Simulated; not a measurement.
### TePtS monolayer, Janus: the cell at rest

The cell holds 3 atoms: 1 Pt, 1 S and 1 Te. Its edges and angles: a = 3.732 Å, b = 3.732 Å, c = 30.000 Å, α = 90.0°, β = 90.0°, γ = 120.0°. Vacuum lies along c.

```xyz
3
Lattice="3.7318 0.0000 0.0000 -1.8659 3.2319 0.0000 0.0000 0.0000 30.0000" Properties=species:S:1:pos:R:3
Pt    0.0000    0.0000   10.0539
S     0.0000    2.1546   11.2202
Te    1.8659    1.0773    8.6260
```

```yaml
method: DFT LDA, scalar-relativistic, plane waves, PAW; PAW set soft_1
program: unnamed code
settings_of_one_run: cutoff 420 eV, 12×12×1 k-mesh, fixed occupations, PAW set soft 1
cost: 4 runs, 1.7 min in all on 4 threads of Arm Neoverse N1, shared host (the runs of this entry)
notes: Values taken over the cell’s volume include its vacuum. The program’s warnings: xc potential rough in thin density. Spin-orbit coupling is left out, which can matter for the heavy elements here. The PAW files were made for PBE and serve the other functionals too. The starting cell was built on a prototype and not taken from a measurement.
space_group_after_relaxation_within_0p01_a: P3m1
lattice_constant_a: 3.732 Å
lattice_constant_b: 3.732 Å
area_per_atom: 4.02 Å²
gap_on_the_k_mesh: 0.853 eV
```

The largest force component left is 0.25 meV/Å, within the tolerances set. The relaxation keeps the symmetry of its start, so it says nothing on stability against lower symmetry.

[Logs are printed without paths, hosts, clocks, repeated set-up lines and the standing remarks that a program may print on its own settings, such as how far it seeks lower states.]

[Hosts, paths, dates, database ids (printed as entryN), source tags and the programs' standing remarks are cut or masked in the printed files.]
